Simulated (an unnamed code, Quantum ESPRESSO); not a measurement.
**YSc in the Bh ordering: electron–phonon coupling with Quantum ESPRESSO**

Wanted: phonons, linewidths and couplings of YSc in the Bh ordering from a second program. The first relaxation steps of the session are not shown, so no cell shown is the starting entry, unless a step says so.

Main program and level: the unnamed code and Quantum ESPRESSO 7.5; DFT PBEsol, scalar-relativistic, plane waves, PAW, in the first sound run; inputs show where later runs differ.

The structure was built from a prototype and need not be the compound's stable phase.

### Step 1. The cell after earlier relaxation steps

The structure is hexagonal, space group P-6m2 (No. 187). The conventional cell has a = 3.450 Å, b = 3.450 Å, c = 5.316 Å, α = 90.00°, β = 90.00°, γ = 120.00°. Sc has 6 Y at 3.32 Å and 6 Sc at 3.45 Å nearest. Y has 6 Sc at 3.32 Å and 6 Y at 3.45 Å nearest. Farther neighbours are not listed.

### Step 2. Tight relaxation

Residual forces and stress shift phonon frequencies, so the cell is relaxed again, with tight thresholds and the mesh and smearing of this input. Earlier relaxation steps are not shown.

The input, input.yaml:

```yaml
crystal:
  lattice:
    - [3.4496222935, 2.8858e-06, 0.0]
    - [-1.7248136459, 2.9874590967, 0.0]
    - [0.0, 0.0, 5.3157912995]
  atoms:
    - { symbol: Sc, position: [0.3333333333, 0.6666666667, 0.25] }
    - { symbol: "Y", position: [0.6666666667, 0.3333333333, 0.75] }
kpoints:
  mp_grid: { grid: [12, 12, 6] }
hamiltonian:
  xc: pbesol
scf:
  occupations: { method: methfessel_paxton, width: 0.2 }
output:
  forces: true
  stress: true
  eigenvalues: true
relax:
  adjacent_minimum: "off"
  f_tol: 0.001
  max_steps: 60
  cell: { stress_tol: 0.01 }
```

Started as:

```bash
$ dft run input.yaml --threads 4 --pin off --max-ram 8192MiB --backend cpu --events-out ev --progress --plain --runs-dir out
```

Numbers of over 12 decimals in the logs are rounded to 6 here.

What it wrote:

```text
[the first part of the log is left out]
  E_xc         = -274.769657
  E_vxc        = -326.344370  (∫ρ·V_xc dr)
  E_paw        = -3705.563544  (= ΣΔE_a)
  E_vpaw       = -170.701193  (= ΣTr[D̂ρ^β])
  E_aug_tail   = 0.000012  (compensation charges beyond the density's cutoff)
  E_ewald      = -1668.798233
  E_core_change = 0.277798  (= ΣΔE_core)
  E_smearing   = 0.001349  (= −TS)
  E_closure    = -0.000000  (closes the sum)
  Σ components = -5906.348743   (vs F -5906.348743, Δ=0.00e0)
--- Forces (eV/Å), atoms counted from 1 ---
  atom   1  Sc     0.00000000    -0.00000000     0.00000000
  atom   2  Y     -0.00000000     0.00000000     0.00000000
  max |Σ_I F_I| component: 1.02e-16 eV/Å
--- Stress (GPa, compression-positive) ---
        0.003405      -0.000000       0.000000
       -0.000000       0.003405       0.000000
        0.000000       0.000000      -0.000577
  P = ⅓ Tr σ = 0.0021 GPa (0.021 kbar)
--- Band table (eV; the first three rows and the last of 76) ---
  k-point 0: bands = ["-39.6139", "-32.4024", "-18.3676", "-18.2265", "-18.2265", "-12.4785", "-12.1390", "-12.1390", "4.8042", "7.9245", "10.7723", "11.2831", "11.2831", "11.7147", "11.9990"]
  k-point 1: bands = ["-39.6138", "-32.4026", "-18.3649", "-18.2264", "-18.2264", "-12.4859", "-12.1392", "-12.1392", "5.0030", "7.7742", "10.5874", "11.2032", "11.2032", "11.5861", "11.7667"]
  k-point 2: bands = ["-39.6138", "-32.4030", "-18.3595", "-18.2263", "-18.2263", "-12.5006", "-12.1394", "-12.1394", "5.5647", "7.2288", "10.4716", "11.1315", "11.1315", "11.2108", "11.4828"]
  k-point 75: bands = ["-39.5913", "-32.3213", "-18.3550", "-18.3492", "-18.3329", "-12.5831", "-12.5807", "-12.3791", "9.0753", "9.2068", "9.5640", "9.6471", "10.0597", "10.2444", "12.2586"]
--- Relaxed structure (2 steps of the walk, 2 accepted, 1 SCFs on fresh bases) ---
  F+E_penalty+E_count = -5906.34874312 eV   max|allowed force component| = 9.714e-17 eV/Å   (the final SCF, on the basis selected at the relaxed cell)
  cell:  # Å, volume = 54.7629 Å³
    - [3.449415, 2.885611347713513e-6, 0.0]
    - [-1.724710, 2.987279, 0.0]
    - [0.0, 0.0, 5.314529]
  atoms:
    - { symbol: Sc, position: [0.333333, 0.666667, 0.250000] }
    - { symbol: Y, position: [0.666667, 0.333333, 0.75] }
```

Wall time 4.7 s (4 threads of Arm Neoverse V1, shared host); peak memory 0.42 GiB.

Little changed from the start: no atom moved by 0.005 Å and no cell edge by 0.1 %.

Numbers from this step:

```yaml
pressure: 0.002078 GPa
volume_per_atom: 27.38 Å³
metallic_on_mesh: yes
gap_on_the_k_mesh: 0 eV
```

The largest force is now zero by symmetry and the largest stress component 0.0034 GPa.

### Step 3. Ground state with pw.x

ph.x needs a tightly converged ground state on the same k mesh; the cell is that of the step before.

This step: DFT PBEsol, scalar-relativistic, plane waves, GBRV ultrasoft pseudopotentials (Quantum ESPRESSO 7.5).

The input, pw.in:

```
&control
   calculation = 'scf'
   prefix = 'x'
   outdir = './tmp'
   pseudo_dir = './pseudo'
   tprnfor = .true.
   tstress = .true.
/
&system
   ibrav = 0
   nat = 2
   ntyp = 2
   ecutwfc = 45.0
   ecutrho = 360.0
   occupations = 'smearing'
   smearing = 'mv'
   degauss = 0.01469973
   nbnd = 21
/
&electrons
   conv_thr = 1.0d-11
   mixing_beta = 0.5
/
ATOMIC_SPECIES
 Sc     44.9559  Sc.upf
 Y      88.9058  Y.upf
CELL_PARAMETERS angstrom
     3.449414802    0.000002886    0.000000000
    -1.724709900    2.987279404    0.000000000
     0.000000000    0.000000000    5.314529129
ATOMIC_POSITIONS crystal
 Sc     0.333333333   0.666666667   0.250000000
 Y      0.666666667   0.333333333   0.750000000
K_POINTS automatic
 8 8 4 0 0 0
```

Started as:

```bash
$ OMP_NUM_THREADS=1 mpirun -n 4 pw.x -nk 4 -in pw.in > pw.x.log
```

What it wrote:

```text
Program PWSCF v.7.5

     This program is part of the open-source Quantum ESPRESSO suite
     for quantum simulation of materials; please cite
         "P. Giannozzi et al., J. Phys.:Condens. Matter 21 395502 (2009);
         "P. Giannozzi et al., J. Phys.:Condens. Matter 29 465901 (2017);
         "P. Giannozzi et al., J. Chem. Phys. 152 154105 (2020);
     in publications or presentations arising from this work. More details at

     Message from routine setup:
     using ibrav=0 with symmetry is DISCOURAGED, use correct ibrav instead

     G-vector sticks info
     --------------------
     sticks:   dense  smooth     PW     G-vecs:    dense   smooth      PW
     Sum        1045     517    163                42649    15055    2525

     Using Slab Decomposition

     bravais-lattice index     =            0
     lattice parameter (alat)  =       6.5184  a.u.
     unit-cell volume          =     369.5582 (a.u.)^3
     number of atoms/cell      =            2
     number of atomic types    =            2
     number of electrons       =        22.00
     number of Kohn-Sham states=           21
     kinetic-energy cutoff     =      45.0000  Ry
     charge density cutoff     =     360.0000  Ry
     scf convergence threshold =      1.0E-11
     mixing beta               =       0.5000
     number of iterations used =            8  plain     mixing
     Exchange-correlation= SLA  PW   PSX  PSC
                           (   1   4  10   8   0   0   0)

     celldm(1)=   6.518449  celldm(2)=   0.000000  celldm(3)=   0.000000
     celldm(4)=   0.000000  celldm(5)=   0.000000  celldm(6)=   0.000000

     crystal axes: (cart. coord. in units of alat)
               a(1) = (   1.000000   0.000001   0.000000 )
               a(2) = (  -0.500001   0.866025   0.000000 )
               a(3) = (   0.000000   0.000000   1.540705 )

     reciprocal axes: (cart. coord. in units 2 pi/alat)
               b(1) = (  1.000000  0.577351 -0.000000 )
               b(2) = ( -0.000001  1.154701  0.000000 )
               b(3) = (  0.000000 -0.000000  0.649054 )

     PseudoPot. # 1 for Sc read from file:
     ./pseudo/Sc.upf
     Pseudo is Ultrasoft + core correction, Zval = 11.0
     Using radial grid of  849 points,  6 beta functions with:
                l(1) =   0
                l(2) =   0
                l(3) =   1
                l(4) =   1
                l(5) =   2
                l(6) =   2
     Q(r) pseudized with  6 coefficients,  rinner =    1.200   1.200   1.200
                                                       1.200   1.200

     PseudoPot. # 2 for Y  read from file:
     ./pseudo/Y.upf
     Pseudo is Ultrasoft + core correction, Zval = 11.0
     Using radial grid of  885 points,  6 beta functions with:
                l(1) =   0
                l(2) =   0
                l(3) =   1
                l(4) =   1
                l(5) =   2
                l(6) =   2
     Q(r) pseudized with  8 coefficients,  rinner =    1.200   1.200   1.200
                                                       1.200   1.200

     atomic species   valence    mass     pseudopotential
     Sc               11.00    44.95590     Sc( 1.00)
     Y                11.00    88.90580     Y ( 1.00)

      6 Sym. Ops. (no inversion) found ( 3 have fractional translation)

   Cartesian axes

     site n.     atom                  positions (alat units)
         1        Sc     tau(   1) = (  -0.0000005   0.5773503   0.3851761  )
         2        Y      tau(   2) = (   0.4999998   0.2886756   1.1555284  )

     number of k points=    36  Marzari-Vanderbilt smearing, width (Ry)=  0.0147
                       cart. coord. in units 2pi/alat
        k(    1) = (   0.0000000   0.0000000   0.0000000), wk =   0.0078125
        k(    2) = (   0.0000000   0.0000000   0.1622634), wk =   0.0156250
        k(    3) = (   0.0000000   0.0000000  -0.3245269), wk =   0.0078125
        k(    4) = (  -0.0000001   0.1443376   0.0000000), wk =   0.0468750
        k(    5) = (  -0.0000001   0.1443376   0.1622634), wk =   0.0937500
        k(    6) = (  -0.0000001   0.1443376  -0.3245269), wk =   0.0468750
        k(    7) = (  -0.0000002   0.2886751   0.0000000), wk =   0.0468750
        k(    8) = (  -0.0000002   0.2886751   0.1622634), wk =   0.0937500
        k(    9) = (  -0.0000002   0.2886751  -0.3245269), wk =   0.0468750
        k(   10) = (  -0.0000004   0.4330127   0.0000000), wk =   0.0468750
        k(   11) = (  -0.0000004   0.4330127   0.1622634), wk =   0.0937500
        k(   12) = (  -0.0000004   0.4330127  -0.3245269), wk =   0.0468750
        k(   13) = (   0.0000005  -0.5773503   0.0000000), wk =   0.0234375
        k(   14) = (   0.0000005  -0.5773503   0.1622634), wk =   0.0468750
        k(   15) = (   0.0000005  -0.5773503  -0.3245269), wk =   0.0234375
        k(   16) = (   0.1249998   0.2165065   0.0000000), wk =   0.0468750
[...]
k(   29) = (   0.1250003  -0.3608438   0.1622634), wk =   0.0937500
        k(   30) = (   0.1250003  -0.3608438  -0.3245269), wk =   0.0468750
        k(   31) = (   0.2499996   0.4330129   0.0000000), wk =   0.0468750
        k(   32) = (   0.2499996   0.4330129   0.1622634), wk =   0.0937500
        k(   33) = (   0.2499996   0.4330129  -0.3245269), wk =   0.0468750
        k(   34) = (   0.2499995   0.5773505   0.0000000), wk =   0.0468750
        k(   35) = (   0.2499995   0.5773505   0.1622634), wk =   0.0937500
        k(   36) = (   0.2499995   0.5773505  -0.3245269), wk =   0.0468750

     Dense  grid:    42649 G-vectors     FFT dimensions: (  40,  40,  64)

     Smooth grid:    15055 G-vectors     FFT dimensions: (  27,  27,  48)

     Check: negative core charge=   -0.000002

     Initial potential from superposition of free atoms

     starting charge      21.9936, renormalised to      22.0000
     Starting wfcs are   26 randomized atomic wfcs

     Self-consistent Calculation

     iteration #  1     ecut=    45.00 Ry     beta= 0.50
     Davidson diagonalization with overlap
     ethr =  1.00E-02,  avg # of iterations =  2.4

     Threshold (ethr) on eigenvalues was too large:
     Diagonalizing with lowered threshold

     Davidson diagonalization with overlap
     ethr =  1.60E-04,  avg # of iterations =  4.2

     total energy              =    -186.87767912 Ry
     estimated scf accuracy    <       0.03880187 Ry

     iteration #  2     ecut=    45.00 Ry     beta= 0.50
     Davidson diagonalization with overlap
     ethr =  1.76E-04,  avg # of iterations =  2.9

[...]
total energy              =    -186.89318982 Ry
     estimated scf accuracy    <       0.00000001 Ry

     iteration #  8     ecut=    45.00 Ry     beta= 0.50
     Davidson diagonalization with overlap
     ethr =  6.08E-11,  avg # of iterations =  1.9

     total energy              =    -186.89318982 Ry
     estimated scf accuracy    <          2.9E-10 Ry

     iteration #  9     ecut=    45.00 Ry     beta= 0.50
     Davidson diagonalization with overlap
     ethr =  1.30E-12,  avg # of iterations =  4.5

     total energy              =    -186.89318982 Ry
     estimated scf accuracy    <          6.4E-11 Ry

     iteration # 10     ecut=    45.00 Ry     beta= 0.50
     Davidson diagonalization with overlap
     ethr =  2.93E-13,  avg # of iterations =  1.9

     End of self-consistent calculation

          k = 0.0000 0.0000 0.0000 (  1875 PWs)   bands (ev):

   -39.5245 -32.3154 -18.2743 -18.1371 -18.1371 -12.3870 -12.0486 -12.0486
     4.9072   8.0280  10.8772  11.3837  11.3837  11.8197  12.1016  12.1016
    12.2278  12.2278  14.6253  14.6253  17.9126

          k = 0.0000 0.0000 0.1623 (  1857 PWs)   bands (ev):

   -39.5244 -32.3158 -18.2690 -18.1370 -18.1370 -12.4018 -12.0489 -12.0489
     5.3465   7.6584  10.5890  11.2557  11.2557  11.5278  11.7262  11.7262
    12.8174  12.8174  14.6824  14.6824  18.9242

          k = 0.0000 0.0000-0.3245 (  1858 PWs)   bands (ev):

   -39.5244 -32.3161 -18.2636 -18.1368 -18.1368 -12.4165 -12.0492 -12.0492
     6.4268   6.5445  10.7862  10.9180  11.2549  11.2549  11.4218  11.4218
    13.3186  13.3186  14.6129  14.6129  19.6507

          k =-0.0000 0.1443 0.0000 (  1872 PWs)   bands (ev):

   -39.5216 -32.3050 -18.2693 -18.1633 -18.1434 -12.3752 -12.1467 -12.0704
     5.2521   8.3316  10.4966  10.9073  11.6114  11.7520  11.9233  11.9288
    12.2986  12.5627  14.7017  15.2055  17.8593

          k =-0.0000 0.1443 0.1623 (  1859 PWs)   bands (ev):

   -39.5215 -32.3053 -18.2649 -18.1635 -18.1432 -12.3875 -12.1461 -12.0708
     5.6742   7.9612  10.2248  10.9354  11.4168  11.4336  11.7332  11.8537
    12.8081  12.9214  14.6567  14.8471  19.0533

          k =-0.0000 0.1443-0.3245 (  1878 PWs)   bands (ev):

   -39.5215 -32.3056 -18.2605 -18.1637 -18.1431 -12.3997 -12.1457 -12.0712
     6.7770   6.7805  10.5447  10.6297  11.1801  11.4236  11.4367  11.5967
    13.3101  13.4416  14.4366  14.5149  19.9647

          k =-0.0000 0.2887 0.0000 (  1882 PWs)   bands (ev):

   -39.5145 -32.2797 -18.2572 -18.2261 -18.1585 -12.3762 -12.3463 -12.1225
     6.1794   8.9253   9.7801  10.2011  11.3887  11.5541  11.6077  12.2055
    12.8543  13.5388  14.8278  16.3985  17.5177

          k =-0.0000 0.2887 0.1623 (  1889 PWs)   bands (ev):

   -39.5145 -32.2799 -18.2553 -18.2268 -18.1583 -12.3751 -12.3517 -12.1231
     6.5305   8.5901   9.6687  10.3172  11.1373  11.5738  11.6218  12.1901
    13.1263  13.5695  14.6181  15.2490  18.4465

          k =-0.0000 0.2887-0.3245 (  1868 PWs)   bands (ev):

[...]
13.7202  14.0415  14.0416  14.2601  19.6246

          k =-0.0000 0.4330 0.0000 (  1888 PWs)   bands (ev):

[...]
13.7251  14.9019  14.9666  16.6775  17.4812

          k =-0.0000 0.4330 0.1623 (  1891 PWs)   bands (ev):

[...]
13.7344  14.0934  15.2096  15.5290  17.2829

          k =-0.0000 0.4330-0.3245 (  1870 PWs)   bands (ev):

[...]
13.6373  13.9934  14.4353  15.2221  18.0217

          k = 0.0000-0.5774 0.0000 (  1890 PWs)   bands (ev):

[...]
14.2338  14.9223  16.0058  16.4164  17.5162

          k = 0.0000-0.5774 0.1623 (  1874 PWs)   bands (ev):

[...]
13.9967  14.0531  15.6237  16.0156  17.1819

          k = 0.0000-0.5774-0.3245 (  1884 PWs)   bands (ev):

[...]
13.3875  13.8879  14.9574  16.0191  17.2552

          k = 0.1250 0.2165 0.0000 (  1873 PWs)   bands (ev):

[...]
12.5518  13.3139  14.7095  16.1421  17.6837

          k = 0.1250 0.2165 0.1623 (  1878 PWs)   bands (ev):

[...]
k = 0.1250 0.2165-0.3245 (  1886 PWs)   bands (ev):

[...]
k = 0.1250 0.3608 0.0000 (  1891 PWs)   bands (ev):

[...]
k = 0.1250 0.3608 0.1623 (  1886 PWs)   bands (ev):

[...]
k = 0.1250 0.3608-0.3245 (  1892 PWs)   bands (ev):

[...]
k = 0.1250 0.5052 0.0000 (  1895 PWs)   bands (ev):

[...]
k = 0.1250 0.5052 0.1623 (  1891 PWs)   bands (ev):

[...]
k = 0.1250 0.5052-0.3245 (  1892 PWs)   bands (ev):

[...]
k = 0.1250-0.5052 0.0000 (  1895 PWs)   bands (ev):

[...]
k = 0.1250-0.5052 0.1623 (  1891 PWs)   bands (ev):

[...]
k = 0.1250-0.5052-0.3245 (  1892 PWs)   bands (ev):

[...]
k = 0.1250-0.3608 0.0000 (  1891 PWs)   bands (ev):

[...]
k = 0.1250-0.3608 0.1623 (  1886 PWs)   bands (ev):

[...]
13.3238  14.0651  14.8840  15.6359  17.9764

          k = 0.1250-0.3608-0.3245 (  1892 PWs)   bands (ev):

[...]
13.6950  14.0021  14.2315  15.0555  19.0600

          k = 0.2500 0.4330 0.0000 (  1891 PWs)   bands (ev):

[...]
13.4708  14.4450  15.2659  16.4755  17.1869

          k = 0.2500 0.4330 0.1623 (  1888 PWs)   bands (ev):

[...]
13.5284  14.0129  15.8253  15.9108  17.5734

          k = 0.2500 0.4330-0.3245 (  1902 PWs)   bands (ev):

   -39.5045 -32.2436 -18.2830 -18.2425 -18.2140 -12.5609 -12.3222 -12.3021
     8.3926   8.9144   9.9750   9.9830  10.2829  10.6726  12.0858  12.3462
    13.6899  14.3799  14.4819  16.4444  18.4838

          k = 0.2500 0.5774 0.0000 (  1883 PWs)   bands (ev):

   -39.5024 -32.2362 -18.2821 -18.2366 -18.2349 -12.5711 -12.3991 -12.2961
     8.8172   9.1293   9.2316   9.3496  10.8138  11.0303  12.0986  13.5841
    13.8436  14.3599  15.3027  15.7907  16.1459

          k = 0.2500 0.5774 0.1623 (  1886 PWs)   bands (ev):

   -39.5024 -32.2361 -18.2832 -18.2384 -18.2352 -12.5683 -12.3984 -12.2932
     8.8098   9.1331   9.5031   9.5579  10.6059  10.7424  12.0914  13.3130
    13.5280  14.1617  15.5830  16.1751  16.8765

          k = 0.2500 0.5774-0.3245 (  1890 PWs)   bands (ev):

   -39.5024 -32.2360 -18.2844 -18.2402 -18.2355 -12.5657 -12.3977 -12.2903
     8.7794   9.2292   9.7610  10.1299  10.1441  10.3360  12.3395  12.4698
    13.4180  14.6576  14.9167  17.2137  17.5275

     the Fermi energy is     9.8636 ev

!    total energy              =    -186.89318982 Ry
     estimated scf accuracy    <          1.1E-12 Ry
     smearing contrib. (-TS)   =      -0.00047008 Ry
     internal energy E=F+TS    =    -186.89271973 Ry

     The total energy is F=E-TS. E is the sum of the following terms:
     one-electron contribution =     -57.78133364 Ry
     hartree contribution      =      33.91377660 Ry
     xc contribution           =     -40.37075487 Ry
     ewald contribution        =    -122.65440783 Ry

     convergence has been achieved in  10 iterations

     Forces acting on atoms (cartesian axes, Ry/au):

     atom    1 type  1   force =    -0.00000000    0.00000000   -0.00000000
     atom    2 type  2   force =     0.00000000   -0.00000000    0.00000000

     Total force =     0.000000     Total SCF correction =     0.000000

     Computing stress (Cartesian axis) and pressure

          total   stress  (Ry/bohr**3)                   (kbar)     P=       -0.09
   0.00000401  -0.00000000   0.00000000            0.59       -0.00        0.00
  -0.00000000   0.00000401   0.00000000           -0.00        0.59        0.00
  -0.00000000   0.00000000  -0.00000982           -0.00        0.00       -1.44

     Writing all to output data dir ./tmp/x.save/ :
     XML data file, charge density, pseudopotentials, collected wavefunctions

   JOB DONE.
```

This step gave:

* pressure: -0.008667 GPa

With these potentials, mesh and smearing the cell is at -0.0087 GPa.

(Continued in part 2 of 4.)

[Logs are printed without paths, hosts, clocks, repeated set-up lines and the standing remarks that a program may print on its own settings, such as how far it seeks lower states.]

[Hosts, paths, dates, database ids (printed as entryN), source tags and the programs' standing remarks are cut or masked in the printed files.]
